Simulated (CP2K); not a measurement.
# Near-edge X-ray absorption of ethyl trifluoroacetate by TDDFT, part 2 of 2

Aim: the absorption lines of gas-phase ethyl trifluoroacetate (F K edge), atom by atom, and how they depend on functional, basis and the core-level correction.

CP2K 2026.2; core excitations of ethyl trifluoroacetate by linear-response TDDFT with core-valence separation.

So far. Step 4 (GW2X correction, F K edge): Against PBEh(45%) in aug-cc-pVDZ, the leading line moves by +6.49 eV, to 689.74 eV. Step 5 (Another functional, F K edge): Against PBEh(45%) in aug-cc-pVDZ, the leading line moves by -23.36 eV, to 659.89 eV; the strength of F7's goes from 0.0238 to 0.0029, so the two may not be the same state. The next line of F7 over the strength cut lies 4.51 eV higher, against 2.14.

### Step 6. Another basis, F K edge

Level of this step: core excitations by linear-response TDDFT with core-valence separation, all-electron GAPW, PBEh(45%) (CP2K).

Changed: basis from aug-cc-pVDZ to 6-31G*.

Contents of run.inp:

```
&GLOBAL
  PROJECT mol
  RUN_TYPE ENERGY
  PRINT_LEVEL LOW
  PREFERRED_DIAG_LIBRARY SCALAPACK
&END GLOBAL
&FORCE_EVAL
  &DFT
    BASIS_SET_FILE_NAME EMSL_BASIS_SETS
    POTENTIAL_FILE_NAME POTENTIAL
    AUTO_BASIS RI_XAS MEDIUM
    CHARGE 0
    &MGRID
      CUTOFF 300
      REL_CUTOFF 50
      NGRIDS 5
    &END MGRID
    &QS
      METHOD GAPW
    &END QS
    &POISSON
      PERIODIC NONE
      PSOLVER WAVELET
    &END POISSON
    &SCF
      SCF_GUESS ATOMIC
      EPS_SCF 1.0E-07
      MAX_SCF 60
    &END SCF
    &XC
      &XC_FUNCTIONAL
        &HYB_GGA_XC_PBEH
          _BETA 0.45
        &END HYB_GGA_XC_PBEH
      &END XC_FUNCTIONAL
      &HF
        FRACTION 0.45
        &MEMORY
          MAX_MEMORY 3600
        &END MEMORY
      &END HF
    &END XC
    &XAS_TDP
      &DONOR_STATES
        DEFINE_EXCITED BY_INDEX
        ATOM_LIST 7
        STATE_TYPES 1s
        N_SEARCH 9
        LOCALIZE
      &END DONOR_STATES
      TAMM_DANCOFF T
      N_EXCITED 30
      GRID F 150 200
      &KERNEL
        RI_REGION 3
        &XC_FUNCTIONAL
          &HYB_GGA_XC_PBEH
            _BETA 0.45
          &END HYB_GGA_XC_PBEH
        &END XC_FUNCTIONAL
        &EXACT_EXCHANGE
          FRACTION 0.45
        &END EXACT_EXCHANGE
      &END KERNEL
    &END XAS_TDP
    &LOCALIZE
    &END LOCALIZE
  &END DFT
  &SUBSYS
    &CELL
      ABC 15 15 15
      PERIODIC NONE
    &END CELL
    &TOPOLOGY
      &CENTER_COORDINATES
      &END CENTER_COORDINATES
    &END TOPOLOGY
    &COORD
      C    -2.312911    0.367157    0.183847
      C    -1.151063   -0.475619   -0.289342
      O     0.097144    0.205102    0.104404
      C     1.220944   -0.452847   -0.247551
      O     1.307094   -1.509647   -0.840719
      C     2.457845    0.364123    0.236358
      F     2.448269    1.614050   -0.321869
      F     3.617401   -0.242073   -0.101509
      F     2.446165    0.485291    1.596196
      H    -3.251194   -0.124707   -0.108225
      H    -2.310174    0.476485    1.275461
      H    -2.294821    1.365347   -0.271045
      H    -1.133221   -0.597289   -1.380368
      H    -1.141478   -1.475374    0.164362
    &END COORD
    &KIND C
      BASIS_SET 6-31G*
      POTENTIAL ALL
    &END KIND
    &KIND O
      BASIS_SET 6-31G*
      POTENTIAL ALL
    &END KIND
    &KIND F
      BASIS_SET 6-31G*
      POTENTIAL ALL
    &END KIND
    &KIND H
      BASIS_SET 6-31G*
      POTENTIAL ALL
    &END KIND
  &END SUBSYS
&END FORCE_EVAL
```

On the command line:

```bash
$ OMP_NUM_THREADS=2 cp2k.psmp -i run.inp -o run.out
```

Numbers of over 12 decimals in the logs are rounded to 6 here.

What it wrote:

```text
 [... SCF ...]
 Total energy:                                              -604.803986
 [...]
  # Start of calculations for donor state of type 1s for atom   7 of kind F
    The following localized MO(s) have been associated with the donor state(s)
    based on the overlap with the components of a minimal STO basis:
                                             Spin   MO index     overlap(sum)
                                                1          2          0.99886
    The next best overlap for spin 1 is 0.00000 for MO with index    1
    Mulliken population analysis retricted to the associated MO(s) yields:
                                                  Spin  MO index     charge
                                                     1         2      0.999
    Calculations done:
    First singlet XAS excitation energy (eV):                683.060725
  !===========================================================================!
  !     End of TDDFPT driven X-rays absorption spectroscopy calculations      !
  !===========================================================================!
 ENERGY| Total FORCE_EVAL ( QS ) energy [hartree]           -604.803986
```

The job ended after 80 s (2 threads of Arm Neoverse V1, shared host; peak memory 1.8 GiB; 2.1 min of CPU time).

Against PBEh(45%) in aug-cc-pVDZ, the leading line moves by -0.19 eV, to 683.06 eV. The next line of F7 over the strength cut lies 2.37 eV higher, against 2.14.

| atom | energy (eV) | states | strength, one atom |
| --- | --- | --- | --- |
| F7 (bonded to C), 2 alike | 683.06 | 1 | 0.0231 |
|  | 685.43 | 1 | 0.0236 |
|  | 687.31 | 1 | 0.0101 |
|  | 688.39 | 1 | 0.0020 |

### Step 7. Another input, F K edge

In this try the input is made faulty on purpose, to show what that does.

Contents of run.inp:

```
&GLOBAL
  PROJECT mol
  RUN_TYPE ENERGY
  PRINT_LEVEL LOW
  PREFERRED_DIAG_LIBRARY SCALAPACK
&END GLOBAL
&FORCE_EVAL
  &DFT
    BASIS_SET_FILE_NAME EMSL_BASIS_SETS
    POTENTIAL_FILE_NAME POTENTIAL
    AUTO_BASIS RI_XAS MEDIUM
    CHARGE 0
    &MGRID
      CUTOFF 300
      REL_CUTOFF 50
      NGRIDS 5
    &END MGRID
    &QS
      METHOD GAPW
    &END QS
    &POISSON
      PERIODIC NONE
      PSOLVER WAVELET
    &END POISSON
    &SCF
      SCF_GUESS RESTART
      EPS_SCF 1.0E-07
      MAX_SCF 60
    &END SCF
    &XC
      &XC_FUNCTIONAL
        &HYB_GGA_XC_PBEH
          _BETA 0.45
        &END HYB_GGA_XC_PBEH
      &END XC_FUNCTIONAL
      &HF
        FRACTION 0.45
        &MEMORY
          MAX_MEMORY 3600
        &END MEMORY
      &END HF
    &END XC
    &XAS_TDP
      &DONOR_STATES
        DEFINE_EXCITED BY_INDEX
        ATOM_LIST 7
        STATE_TYPES 1s
        N_SEARCH 9
      &END DONOR_STATES
      TAMM_DANCOFF T
      N_EXCITED 30
      GRID F 150 200
      &KERNEL
        RI_REGION 3
        &XC_FUNCTIONAL
          &HYB_GGA_XC_PBEH
            _BETA 0.45
          &END HYB_GGA_XC_PBEH
        &END XC_FUNCTIONAL
        &EXACT_EXCHANGE
          FRACTION 0.45
        &END EXACT_EXCHANGE
      &END KERNEL
    &END XAS_TDP
  &END DFT
  &SUBSYS
    &CELL
      ABC 15 15 15
      PERIODIC NONE
    &END CELL
    &TOPOLOGY
      &CENTER_COORDINATES
      &END CENTER_COORDINATES
    &END TOPOLOGY
    &COORD
      C    -2.312911    0.367157    0.183847
      C    -1.151063   -0.475619   -0.289342
      O     0.097144    0.205102    0.104404
      C     1.220944   -0.452847   -0.247551
      O     1.307094   -1.509647   -0.840719
      C     2.457845    0.364123    0.236358
      F     2.448269    1.614050   -0.321869
      F     3.617401   -0.242073   -0.101509
      F     2.446165    0.485291    1.596196
      H    -3.251194   -0.124707   -0.108225
      H    -2.310174    0.476485    1.275461
      H    -2.294821    1.365347   -0.271045
      H    -1.133221   -0.597289   -1.380368
      H    -1.141478   -1.475374    0.164362
    &END COORD
    &KIND C
      BASIS_SET aug-cc-pVDZ
      POTENTIAL ALL
    &END KIND
    &KIND O
      BASIS_SET aug-cc-pVDZ
      POTENTIAL ALL
    &END KIND
    &KIND F
      BASIS_SET aug-cc-pVDZ
      POTENTIAL ALL
    &END KIND
    &KIND H
      BASIS_SET aug-cc-pVDZ
      POTENTIAL ALL
    &END KIND
  &END SUBSYS
&END FORCE_EVAL
```

What it wrote:

```text
 [... SCF ...]
 Total energy:                                              -604.895175
 [...]
  # Start of calculations for donor state of type 1s for atom   7 of kind F
    The following canonical MO(s) have been associated with the donor state(s)
    based on the overlap with the components of a minimal STO basis:
                                             Spin   MO index     overlap(sum)
                                                1          1          0.97419
    The next best overlap for spin 1 is 0.00000 for MO with index    1
    Mulliken population analysis retricted to the associated MO(s) yields:
                                                  Spin  MO index     charge
                                                     1         1      0.951
    Calculations done:
    First singlet XAS excitation energy (eV):                683.506153
  !===========================================================================!
  !     End of TDDFPT driven X-rays absorption spectroscopy calculations      !
  !===========================================================================!
 ENERGY| Total FORCE_EVAL ( QS ) energy [hartree]           -604.895175
```

Wall time 46 s (2 threads); peak memory 3.4 GiB; 83 s of CPU time.

The input has a fault: the core orbitals of equivalent atoms are not localised. Against PBEh(45%) in aug-cc-pVDZ, the leading line moves by +0.26 eV, to 683.51 eV.

The donor orbital has only 95 % of its charge on the excited atom.

| atom | energy (eV) | states | strength, one atom |
| --- | --- | --- | --- |
| F7 (bonded to C), 2 alike | 683.51 | 1 | 0.0232 |
|  | 685.62 | 1 | 0.0160 |
|  | 685.90 | 1 | 0.0101 |
|  | 686.51 | 1 | 0.0021 |

### Step 8. The F K edge level by level

| level | exact exchange (%) | F7 (eV) |
| --- | --- | --- |
| PBE | 0 | 659.89 |
| PBEh(45%) | 45 | 683.25 |
| PBEh(45%) + GW2X | 45 | 689.74 |

Leading lines.

### Step 9. What came out

```yaml
f_1s_ionisation_energy_pbeh_45_gw2x: F7 693.75 eV
f_k_edge_leading_lines_pbeh_45_gw2x: F7 689.74 eV
```

In words: At the F K edge the leading line of F7 moves from 659.9 eV (PBE) to 683.2 eV (PBEh(45%)); with GW2X it lies at 689.7 eV (PBEh(45%)). Lines are vertical, at one geometry, with no vibrational structure. GW2X ionisation energies and lines can be off by 1 to 2 eV either way, and a good line position may hide errors that cancel. Atoms with the same bonds but other surroundings in this conformer are left out. These values hold no scalar relativity, about 0.7 eV for F 1s. Rydberg lines, and the discretised continuum above threshold, depend on the basis and the box.

[Banner, clock and machine lines of the logs are left out without a mark of their own.]

[Logs are printed without paths, hosts, clocks, repeated set-up lines and the standing remarks that a program may print on its own settings, such as how far it seeks lower states.]

[Hosts, paths, dates, database ids (printed as entryN), source tags and the programs' standing remarks are cut or masked in the printed files.]
